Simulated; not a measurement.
# Calculated records

## W(110) / 6.0 Å vacuum / W(110): current against voltage

The cell holds 22 atoms: 22 W. Cell: a = 2.741 Å, b = 2.741 Å, c = 64.757 Å, α = 90.0°, β = 90.0°, γ = 109.5°. It derives from W. Regions: left lead, 11 atoms (11 W); right lead, 11 atoms (11 W). Vacuum lies along c.

```yaml
method: plane-wave DFT, PBE, PAW files; density and current solved under bias between two reservoirs (Landauer), atoms on ideal sites (and 1 further level or step)
program: unnamed code
settings_of_one_run: cutoff 420 eV, 7×7×1 k-mesh, Fermi-Dirac occupations, smearing width 0.1 eV, left face W(110), right face W(110), gap 6 A, plane to plane
cost: 2 runs, 38 min in all on 4 threads of Arm Neoverse V1, shared host (the runs of this entry)
notes: The program’s warnings: xc potential rough in thin density. Spin-orbit coupling is left out, which matters for W.
conductance_at_0_v: 8.9e13 S/m²
current_density_at_0p3_v: 1.41e13 A/m²
current_density_at_0p6_v: 2.25e13 A/m²
current_density_at_1_v: 2.52e13 A/m²
current_density_at_1p5_v: 3.10e13 A/m²
current_density_at_2_v: 4.24e13 A/m²
voltage_drop_at_2_v: 1.93 V
```

The junction passes 4.2e13 A/m² at 2 V and has a conductance of 8.9e13 S/m² at 0 V. With 0.081 G0 per surface cell the junction lies between tunnelling and contact.

[Logs are printed without paths, hosts, clocks, repeated set-up lines and the standing remarks that a program may print on its own settings, such as how far it seeks lower states.]

[Hosts, paths, dates, database ids (printed as entryN), source tags and the programs' standing remarks are cut or masked in the printed files.]
